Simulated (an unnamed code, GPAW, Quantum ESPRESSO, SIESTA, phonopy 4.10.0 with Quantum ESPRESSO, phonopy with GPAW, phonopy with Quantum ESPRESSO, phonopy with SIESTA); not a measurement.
# BaTlI3 (Pm-3m): zone-centre modes from displaced atoms

Is this structure of BaTlI3 (Pm-3m) stable at the zone centre, and do the programs agree?

Calculated with Quantum ESPRESSO 7.5; DFT LDA, scalar-relativistic, plane waves, PseudoDojo norm-conserving pseudopotentials (first level).

The structure was built from a prototype and need not be the compound's stable phase.

## (1) Set-up

It takes space group Pm-3m (No. 221, cubic). The conventional cell has a = 6.958 Å, b = 6.958 Å, c = 6.958 Å, α = 90.00°, β = 90.00°, γ = 90.00°. Nearest to Ba lie 6 I at 3.48 Å. I has 2 Ba at 3.48 Å nearest. Farther neighbours and most contacts between anions are not listed.

## (2) A first look

A cheap run with smearing and empty bands tells whether the crystal has a gap, which sets the smearing width and the k meshes later on.

This step: DFT LDA, scalar-relativistic, plane waves, PAW; PAW set soft_1 (unnamed code).

input.yaml reads:

```yaml
crystal:
  lattice:
    - [6.958, 0.0, 0.0]
    - [0.0, 6.958, 0.0]
    - [0.0, 0.0, 6.958]
  atoms:
    - { symbol: Tl, position: [0.0, 0.0, 0.0] }
    - { symbol: Ba, position: [0.5, 0.5, 0.5] }
    - { symbol: I, position: [0.5, 0.5, 0.0] }
    - { symbol: I, position: [0.5, 0.0, 0.5] }
    - { symbol: I, position: [0.0, 0.5, 0.5] }
kpoints:
  mp_grid: { grid: [4, 4, 4] }
hamiltonian:
  xc: lda
  pseudopotentials: { kind: paw, paw: { folder: soft_1 }, xc_functional: pbe }
scf:
  occupations: { method: gaussian, width: 0.1 }
output:
  forces: true
  stress: true
  eigenvalues: true
```

The run is started by

```bash
> dft run input.yaml --threads 2 --pin off --max-ram 5120MiB --backend cpu --events-out ev --progress --plain --runs-dir out
```

Numbers of over 12 decimals in the logs are rounded to 6 here.

Output:

```text
Engine: dft, aarch64-unknown-linux-gnu
Pseudopotentials: kind: paw
Pseudopotential: Tl, paw, valence charge 13, recommended cutoff 420 eV (normal), soft_1/Tl.paw
Pseudopotential: Ba, paw, valence charge 10, recommended cutoff 420 eV (normal), soft_1/Ba.paw
Pseudopotential: I, paw, valence charge 17, recommended cutoff 420 eV (normal), soft_1/I.paw
Functional definition: SPW92
  exchange = slater_x
  correlation = pw_c
Crystal: 5 atoms, lattice volume = 336.863 Å³
Basis set: ecut = 420 eV, 6619 PW (Γ)
Bands: 45, of which v1, the nominal top of the filled ones, is band 37 counted from 1 (36 counted from 0)
Symmetry: 48 space group operations
Space group: Pm-3m (ITA 221), of the structure as read, at distance tolerance 7.0e-5 Å
k-points: 10 of 64
Non-local potential: Tl, projectors of the file, l = 0: 2, l = 1: 2, l = 2: 2, l = 3: 1
Non-local potential: Ba, projectors of the file, l = 0: 3, l = 1: 2, l = 2: 2, l = 3: 2
[...]
--- Forces (eV/Å), atoms counted from 1 ---
  atom   1  Tl    -0.00000000    -0.00000000     0.00000000
  atom   2  Ba     0.00000000    -0.00000000    -0.00000000
  atom   3  I      0.00000000    -0.00000000     0.00000000
  atom   4  I      0.00000000    -0.00000000    -0.00000000
  atom   5  I      0.00000000     0.00000000    -0.00000000
  max |Σ_I F_I| component: 1.09e-28 eV/Å
--- Stress (GPa, compression-positive) ---
       -2.083208       0.000000       0.000000
       -0.000000      -2.083208       0.000000
        0.000000       0.000000      -2.083208
  P = ⅓ Tr σ = -2.0832 GPa (-20.832 kbar)
--- Band table (eV; the first three rows and the last of 10) ---
  k-point 0: bands = [... 33 lower, 0.6289, 0.7075, 0.7075, 0.7075, 3.7253, 3.7253, 3.7253, 4.8733, ... 2 higher]
  k-point 1: bands = [... 33 lower, 0.5372, 0.6001, 0.6935, 0.6935, 3.3561, 3.6341, 3.6341, 4.9027, ... 2 higher]
  k-point 2: bands = [... 33 lower, 0.4220, 0.5721, 0.6999, 0.6999, 3.0944, 3.5523, 3.5523, 4.9337, ... 2 higher]
  k-point 9: bands = [... 33 lower, -0.1306, 0.9589, 0.9589, 0.9589, 3.6946, 3.6946, 3.6946, 6.4115, ... 2 higher]
[key lines of the parts left out:]
SCF converged after 9 iterations
Free energy (F): -39000.021006 eV
Fermi energy:    2.029214 eV
```

Run time: 13 s. Hardware: 2 threads of Arm Neoverse N1, shared host; peak memory 0.56 GiB; 25 s of CPU time.

Worked out from the results:

| Property | Result |
| --- | --- |
| pressure | -2.083 GPa |
| gap on the k-mesh | 2.136 eV |
| volume per atom | 67.37 Å³ |

A gap of 2.1 eV opens on this mesh, so the crystal is taken as an insulator; the start stands at -2.1 GPa.

## (3) The level's own cell, Quantum ESPRESSO LDA

A level has its own equilibrium cell, which is sought here; levels that aren't relaxed below take the first one's cell. Plane waves with PseudoDojo NC potentials: the basis doesn't move with the atoms and converges with the cutoff.

This step: DFT LDA, scalar-relativistic, plane waves, PseudoDojo norm-conserving pseudopotentials (Quantum ESPRESSO 7.5).

relax.py reads:

```python
import os
import numpy as np
from ase.io import read, write
from ase.calculators.espresso import Espresso, EspressoProfile
from ase.constraints import FixSymmetry
from ase.optimize import BFGS
from ase.filters import FrechetCellFilter

def calculator(label):
    return Espresso(profile=EspressoProfile(command='mpirun -n 2 pw.x -nk 2', pseudo_dir=os.path.abspath('pseudo')), directory=label,
                    pseudopotentials={'Tl': 'Tl.upf', 'Ba': 'Ba.upf', 'I': 'I.upf'}, kpts=(4, 4, 4),
                    input_data=dict(ecutwfc=73.0, ecutrho=292.0, occupations='smearing', smearing='gaussian', degauss=0.002, conv_thr=1e-10,
                                    mixing_beta=0.7, electron_maxstep=200, tprnfor=True, tstress=True))

atoms = read('POSCAR')
atoms.set_constraint(FixSymmetry(atoms, symprec=1e-3))
atoms.calc = calculator('relax')
opt = BFGS(FrechetCellFilter(atoms), trajectory='relax.traj')
if not opt.run(fmax=0.002, steps=80):
    raise RuntimeError('relaxation not converged')
print('cell', atoms.cell.cellpar().round(4), 'volume per atom', round(atoms.get_volume() / len(atoms), 4))
```

POSCAR reads:

```
Tl Ba I 
 1.0000000000000000
     6.9580000000000002    0.0000000000000000    0.0000000000000000
     0.0000000000000000    6.9580000000000002    0.0000000000000000
     0.0000000000000000    0.0000000000000000    6.9580000000000002
 Tl  Ba  I  
   1   1   3
Direct
  0.0000000000000000  0.0000000000000000  0.0000000000000000
  0.5000000000000000  0.5000000000000000  0.5000000000000000
  0.5000000000000000  0.5000000000000000  0.0000000000000000
  0.5000000000000000  0.0000000000000000  0.5000000000000000
  0.0000000000000000  0.5000000000000000  0.5000000000000000
```

The run is started by

```bash
> python relax.py
```

Output:

```text
[clock times left out]
Step          Energy          fmax
BFGS:    0    -3484.303429        0.854949
BFGS:    1    -3484.334383        0.835013
BFGS:    2    -3484.721211        0.428788
BFGS:    3    -3484.812805        0.156990
BFGS:    4    -3484.823615        0.020402
BFGS:    5    -3484.823806        0.000795
cell [ 6.4684  6.4684  6.4684 90.     90.     90.    ] volume per atom 54.1291
```

The steps of the relaxation:

| step | energy less that of the first step (eV) | volume (Å³) |
| --- | --- | --- |
| 1 | 0.0000 | 336.86 |
| 2 | -0.0310 | 334.40 |
| 3 | -0.4178 | 296.59 |
| 4 | -0.5094 | 263.05 |
| 5 | -0.5202 | 271.65 |
| 6 | -0.5204 | 270.65 |

```
conventional cell, symmetrised  before  after   change
                         a (Å)   6.958  6.468   -7.0 %
                         b (Å)   6.958  6.468   -7.0 %
                         c (Å)   6.958  6.468   -7.0 %
              volume (Å³/atom)   67.37  54.13  -19.7 %
```

The relaxed structure:

```
CELL_PARAMETERS angstrom
6.46845 0.00000 0.00000
0.00000 6.46845 0.00000
0.00000 0.00000 6.46845
ATOMIC_POSITIONS crystal
Tl 0.00000 0.00000 0.00000
Ba 0.50000 0.50000 0.50000
I 0.50000 0.50000 0.00000
I 0.50000 0.00000 0.50000
I 0.00000 0.50000 0.50000
```

Worked out from the results:

| Quantity | Value |
| --- | --- |
| volume per atom | 54.13 Å³ |

The cutoff is raised for this step, since the stress converges more slowly than the forces and a low one would shrink the cell.

## (4) Displaced cells, Quantum ESPRESSO LDA (own cell)

At the zone centre all cells move alike, so single atoms of the unit cell are moved, by 0.02 Å along the few directions that symmetry leaves unlike.

forces.py reads:

```python
import os
import numpy as np
from ase.io import read, write
from ase.calculators.espresso import Espresso, EspressoProfile
from glob import glob

def calculator(label):
    return Espresso(profile=EspressoProfile(command='mpirun -n 2 pw.x -nk 2', pseudo_dir=os.path.abspath('pseudo')), directory=label,
                    pseudopotentials={'Tl': 'Tl.upf', 'Ba': 'Ba.upf', 'I': 'I.upf'}, kpts=(4, 4, 4),
                    input_data=dict(ecutwfc=62.0, ecutrho=248.0, occupations='smearing', smearing='gaussian', degauss=0.002, conv_thr=1e-10,
                                    mixing_beta=0.7, electron_maxstep=200, tprnfor=True, tstress=False))

forces = []
for name in sorted(glob('POSCAR-*')):
    atoms = read(name, format='vasp')
    atoms.calc = calculator(name.replace('POSCAR', 'disp'))
    forces.append(atoms.get_forces())
    print(name, 'energy', round(atoms.get_potential_energy(), 6), 'eV  largest force', round(float(abs(forces[-1]).max()), 5), 'eV/A', flush=True)
np.save('forces.npy', np.array(forces))
```

POSCAR reads:

```
Tl Ba I 
 1.0000000000000000
     6.4684498999999969    0.0000000000000000    0.0000000000000000
     0.0000000000000000    6.4684498999999969    0.0000000000000000
     0.0000000000000000    0.0000000000000000    6.4684498999999969
 Tl  Ba  I  
   1   1   3
Direct
  0.0000000000000000  0.0000000000000000  0.0000000000000000
  0.5000000000000000  0.5000000000000000  0.5000000000000000
  0.5000000000000000  0.5000000000000000  0.0000000000000000
  0.5000000000000000  0.0000000000000000  0.5000000000000000
  0.0000000000000000  0.5000000000000000  0.5000000000000000
```

displace.py reads:

```python
import phonopy
from phonopy.interface.calculator import read_crystal_structure, write_supercells_with_displacements

cell, info = read_crystal_structure('POSCAR', interface_mode='vasp')
ph = phonopy.Phonopy(cell, supercell_matrix=[1, 1, 1], primitive_matrix='P')
ph.generate_displacements(distance=0.02)
write_supercells_with_displacements('vasp', ph.supercell, ph.supercells_with_displacements)
ph.save('phonopy_disp.yaml')
print(len(ph.supercells_with_displacements), 'displaced supercells of', len(ph.supercell), 'atoms')
```

The run is started by

```bash
> python displace.py
> python forces.py
```

Output:

```text
POSCAR-001 energy -3484.815672 eV  largest force 0.0151 eV/A
POSCAR-002 energy -3484.814568 eV  largest force 0.10523 eV/A
POSCAR-003 energy -3484.814982 eV  largest force 0.0832 eV/A
```

The largest force components lie between 0.015 and 0.11 eV/Å.

## (5) From forces to phonons, Quantum ESPRESSO LDA (own cell)

Forces over shifts give the constants, symmetry fills in the rest, and the drift of the forces is removed so that the acoustic modes vanish at Γ.

phonons.py reads:

```python
import numpy as np
import phonopy

ph = phonopy.load('phonopy_disp.yaml', produce_fc=False, is_nac=False)
f = np.load('forces.npy')
ph.forces = f - f.mean(axis=1, keepdims=True)
ph.produce_force_constants()
ph.symmetrize_force_constants()
ph.run_qpoints([[0, 0, 0]])
print('THz', np.round(ph.qpoints.frequencies[0], 3))
ph.set_irreps([0, 0, 0], degeneracy_tolerance=0.05)
ph.show_irreps()
```

The run is started by

```bash
> python phonons.py
```

Output:

```text
THz [-1.343 -1.343 -1.343 -1.038 -1.038 -1.038 -0.     0.     0.     0.339
  0.339  0.339  4.45   4.45   4.45 ]

-------------------------------
  Irreducible representations
-------------------------------
q-point: [0. 0. 0.]
Point group: m-3m
Point group at q-point: m-3m

Original rotation matrices:

     1         2         3         4         5         6
 --------  --------  --------  --------  --------  --------
  1  0  0  -1  0  0   0 -1  0   0  1  0  -1  0  0   1  0  0
  0  1  0   0 -1  0   1  0  0  -1  0  0   0 -1  0   0  1  0
  0  0  1   0  0 -1   0  0  1   0  0 -1   0  0  1   0  0 -1

     7         8         9        10        11        12
 --------  --------  --------  --------  --------  --------
  0  1  0   0 -1  0   1  0  0  -1  0  0   0 -1  0   0  1  0
 -1  0  0   1  0  0   0 -1  0   0  1  0  -1  0  0   1  0  0
  0  0  1   0  0 -1   0  0 -1   0  0  1   0  0 -1   0  0  1

    13        14        15        16        17        18
 --------  --------  --------  --------  --------  --------
 -1  0  0   1  0  0   0  1  0   0 -1  0   0  0  1   0  0 -1
  0  1  0   0 -1  0   1  0  0  -1  0  0   1  0  0  -1  0  0
  0  0 -1   0  0  1   0  0 -1   0  0  1   0  1  0   0 -1  0

    19        20        21        22        23        24
 --------  --------  --------  --------  --------  --------
  0  0  1   0  0 -1   0  0  1   0  0 -1   0  0  1   0  0 -1
  0 -1  0   0  1  0  -1  0  0   1  0  0   0  1  0   0 -1  0
  1  0  0  -1  0  0   0 -1  0   0  1  0  -1  0  0   1  0  0

    25        26        27        28        29        30
 --------  --------  --------  --------  --------  --------
  0  0 -1   0  0  1   0  0 -1   0  0  1   0  0 -1   0  0  1
  1  0  0  -1  0  0   0 -1  0   0  1  0  -1  0  0   1  0  0
  0 -1  0   0  1  0  -1  0  0   1  0  0   0  1  0   0 -1  0

    31        32        33        34        35        36
 --------  --------  --------  --------  --------  --------
  0  0 -1   0  0  1   0  1  0   0 -1  0   1  0  0  -1  0  0
[...]
37        38        39        40        41        42
 --------  --------  --------  --------  --------  --------
[...]
43        44        45        46        47        48
 --------  --------  --------  --------  --------  --------
[...]
Transformation matrix:

 1.000  0.000  0.000
 0.000  1.000  0.000
 0.000  0.000  1.000

Rotation matrices after transformation matrix:

     E         i        C4        S4       C4^2       sgh
 --------  --------  --------  --------  --------  --------
[...]
C4        S4       C4^2       sgh       C2        sgd
 --------  --------  --------  --------  --------  --------
[...]
C4^2       sgh       C2        sgd       C3        S6
 --------  --------  --------  --------  --------  --------
[...]
C2        sgd       C3        S6        C4        S4
 --------  --------  --------  --------  --------  --------
[...]
C3        S6        C2        sgd       C3        S6
 --------  --------  --------  --------  --------  --------
[...]
C4        S4        C3        S6        C4        S4
 --------  --------  --------  --------  --------  --------
[...]
0  1  0   0 -1  0   0  0  1   0  0 -1   0  0  1   0  0 -1
  1  0  0  -1  0  0   1  0  0  -1  0  0   0 -1  0   0  1  0

    C3        S6        C2        sgd       C3        S6
 --------  --------  --------  --------  --------  --------
  0 -1  0   0  1  0  -1  0  0   1  0  0   0 -1  0   0  1  0
  0  0  1   0  0 -1   0  0  1   0  0 -1   0  0 -1   0  0  1
 -1  0  0   1  0  0   0  1  0   0 -1  0   1  0  0  -1  0  0

    C2        sgd       C3        S6        C4        S4
 --------  --------  --------  --------  --------  --------
 -1  0  0   1  0  0   0  1  0   0 -1  0   1  0  0  -1  0  0
  0  0 -1   0  0  1   0  0 -1   0  0  1   0  0 -1   0  0  1
  0 -1  0   0  1  0  -1  0  0   1  0  0   0  1  0   0 -1  0

Character table:

  1 (  -1.343): T1u
    ( 3,   0.0) ( 3, 180.0) ( 1,   0.0) ( 1, 180.0) ( 1, 180.0) ( 1,   0.0)
    ( 1,   0.0) ( 1, 180.0) ( 1, 180.0) ( 1,   0.0) ( 1, 180.0) ( 1,   0.0)
    ( 1, 180.0) ( 1,   0.0) ( 1, 180.0) ( 1,   0.0) ( 0,   0.0) ( 0,   0.0)
    ( 1, 180.0) ( 1,   0.0) ( 0,   0.0) ( 0,   0.0) ( 1,   0.0) ( 1, 180.0)
    ( 0,   0.0) ( 0,   0.0) ( 1, 180.0) ( 1,   0.0) ( 0,   0.0) ( 0,   0.0)
    ( 1,   0.0) ( 1, 180.0) ( 0,   0.0) ( 0,   0.0) ( 1,   0.0) ( 1, 180.0)
    ( 0,   0.0) ( 0,   0.0) ( 1, 180.0) ( 1,   0.0) ( 0,   0.0) ( 0,   0.0)
    ( 1, 180.0) ( 1,   0.0) ( 0,   0.0) ( 0,   0.0) ( 1,   0.0) ( 1, 180.0)

  4 (  -1.038): T2u
    ( 3,   0.0) ( 3, 180.0) ( 1, 180.0) ( 1,   0.0) ( 1, 180.0) ( 1,   0.0)
    ( 1, 180.0) ( 1,   0.0) ( 1, 180.0) ( 1,   0.0) ( 1,   0.0) ( 1, 180.0)
    ( 1, 180.0) ( 1,   0.0) ( 1,   0.0) ( 1, 180.0) ( 0,   0.0) ( 0,   0.0)
    ( 1,   0.0) ( 1, 180.0) ( 0,   0.0) ( 0,   0.0) ( 1, 180.0) ( 1,   0.0)
    ( 0,   0.0) ( 0,   0.0) ( 1,   0.0) ( 1, 180.0) ( 0,   0.0) ( 0,   0.0)
    ( 1, 180.0) ( 1,   0.0) ( 0,   0.0) ( 0,   0.0) ( 1, 180.0) ( 1,   0.0)
    ( 0,   0.0) ( 0,   0.0) ( 1,   0.0) ( 1, 180.0) ( 0,   0.0) ( 0,   0.0)
    ( 1,   0.0) ( 1, 180.0) ( 0,   0.0) ( 0,   0.0) ( 1, 180.0) ( 1,   0.0)

  7 (  -0.000): T1u
[...]
10 (   0.339): T1u
[...]
13 (   4.450): T1u
    ( 3,   0.0) ( 3, 180.0) ( 1,   0.0) ( 1, 180.0) ( 1, 180.0) ( 1,   0.0)
    ( 1,   0.0) ( 1, 180.0) ( 1, 180.0) ( 1,   0.0) ( 1, 180.0) ( 1,   0.0)
    ( 1, 180.0) ( 1,   0.0) ( 1, 180.0) ( 1,   0.0) ( 0,   0.0) ( 0,   0.0)
    ( 1, 180.0) ( 1,   0.0) ( 0,   0.0) ( 0,   0.0) ( 1,   0.0) ( 1, 180.0)
    ( 0,   0.0) ( 0,   0.0) ( 1, 180.0) ( 1,   0.0) ( 0,   0.0) ( 0,   0.0)
    ( 1,   0.0) ( 1, 180.0) ( 0,   0.0) ( 0,   0.0) ( 1,   0.0) ( 1, 180.0)
    ( 0,   0.0) ( 0,   0.0) ( 1, 180.0) ( 1,   0.0) ( 0,   0.0) ( 0,   0.0)
    ( 1, 180.0) ( 1,   0.0) ( 0,   0.0) ( 0,   0.0) ( 1,   0.0) ( 1, 180.0)
```

Numbers from this step:

```
highest optical zone-centre mode (no LO-TO term) : 148.4 cm⁻¹
lowest optical zone-centre mode                  : -44.8 cm⁻¹
```

No LO-TO term; unit eigenvectors of the mass-weighted matrix. The modes at Γ (shares of kinetic energy by element, %) (negative means imaginary):

| mode | frequency (cm⁻¹) | symmetry | Tl % | Ba % | I % |
| --- | --- | --- | --- | --- | --- |
| 1 | -44.8 | T1u | 51 | 0 | 48 |
| 2 | -44.8 | T1u | 51 | 0 | 48 |
| 3 | -44.8 | T1u | 51 | 0 | 48 |
| 4 | -34.6 | T2u | 0 | 0 | 100 |
| 5 | -34.6 | T2u | 0 | 0 | 100 |
| 6 | -34.6 | T2u | 0 | 0 | 100 |
| 7 | 0.0 | T1u | 28 | 19 | 53 |
| 8 | 0.0 | T1u | 28 | 19 | 53 |
| 9 | 0.0 | T1u | 28 | 19 | 53 |
| 10 | 11.3 | T1u | 20 | 38 | 42 |
| 11 | 11.3 | T1u | 20 | 38 | 42 |
| 12 | 11.3 | T1u | 20 | 38 | 42 |
| 13 | 148.4 | T1u | 0 | 43 | 57 |
| 14 | 148.4 | T1u | 0 | 43 | 57 |
| 15 | 148.4 | T1u | 0 | 43 | 57 |

Displacements in mode 1 (-44.8 cm⁻¹), the largest set to 1:
```
Tl1  1.00  0.15 -1.00
Ba2  0.10  0.02 -0.10
I3  -0.87 -0.13 -0.02
I4  -0.87  0.00  0.87
I5   0.02 -0.13  0.87
```

Displacements in mode 15 (148.4 cm⁻¹), the largest set to 1:
```
Tl1  0.00  0.00 -0.01
Ba2  0.00  0.01 -0.83
I3   0.00  0.00  1.00
I4   0.00 -0.02 -0.05
I5   0.00  0.00 -0.05
```

The lowest optical mode at Γ is imaginary, 45i cm⁻¹.

## (6) Displaced cells, SIESTA LDA DZP

Strictly confined atomic orbitals (DZP) keep the basis small; forces then carry an error of the basis and a ripple from the real-space grid.

This step: DFT LDA, numerical atomic orbitals (DZP), PseudoDojo norm-conserving pseudopotentials converted to PSML (SIESTA 5.4.2).

forces.py reads:

```python
import os
import numpy as np
from ase.io import read, write
from ase.units import Rydberg
from ase.calculators.siesta import Siesta
from ase.calculators.siesta.parameters import Species
from glob import glob

def calculator(label):
    return Siesta(label='siesta', directory=label, command='mpirun -n 2 siesta < PREFIX.fdf > PREFIX.out', xc='PW92', basis_set='DZP',
                  energy_shift=0.02 * Rydberg, mesh_cutoff=800 * Rydberg, spin='non-polarized', pseudo_path=os.path.abspath('pseudo'), symlink_pseudos=True,
                  species=[Species(symbol=e, basis_set='DZP', pseudopotential=e + '.psml') for e in ['Tl', 'Ba', 'I']],
                  fdf_arguments={'kgrid.MonkhorstPack': ['4 0 0 0.0', '0 4 0 0.0', '0 0 4 0.0'], 'SCF.DM.Tolerance': 1e-6, 'MaxSCFIterations': 200, 'SCF.MustConverge': True,
                                 'ElectronicTemperature': '0.01 eV', 'SCF.Mixer.Weight': 0.2, 'SCF.Mixer.History': 8, 'Diag.ParallelOverK': True,
                                 'Grid.CellSampling': ['0.5 0.5 0.0', '0.5 0.0 0.5', '0.0 0.5 0.5']})

forces = []
for name in sorted(glob('POSCAR-*')):
    atoms = read(name, format='vasp')
    atoms.calc = calculator(name.replace('POSCAR', 'disp'))
    forces.append(atoms.get_forces())
    print(name, 'energy', round(atoms.get_potential_energy(), 6), 'eV  largest force', round(float(abs(forces[-1]).max()), 5), 'eV/A', flush=True)
np.save('forces.npy', np.array(forces))
```

POSCAR is that of step 4.

displace.py is that of step 4.

The run is started by

```bash
> python displace.py
> python forces.py
```

Output:

```text
POSCAR-001 energy -3475.215684 eV  largest force 0.02706 eV/A
POSCAR-002 energy -3475.214051 eV  largest force 0.14775 eV/A
POSCAR-003 energy -3475.214761 eV  largest force 0.10818 eV/A
```

Worked out from the results:

```yaml
net_force_left_over_by_displaced_cell: 1.60e-4, 5.00e-5, 2.00e-5 eV/Å
```

The largest force components lie between 0.027 and 0.15 eV/Å.

(Continued in part 2 of 2.)

[Host names and launcher messages were left out of these logs when they were recorded.]

[Logs are printed without paths, hosts, clocks, repeated set-up lines and the standing remarks that a program may print on its own settings, such as how far it seeks lower states.]

[Hosts, paths, dates, database ids (printed as entryN), source tags and the programs' standing remarks are cut or masked in the printed files.]
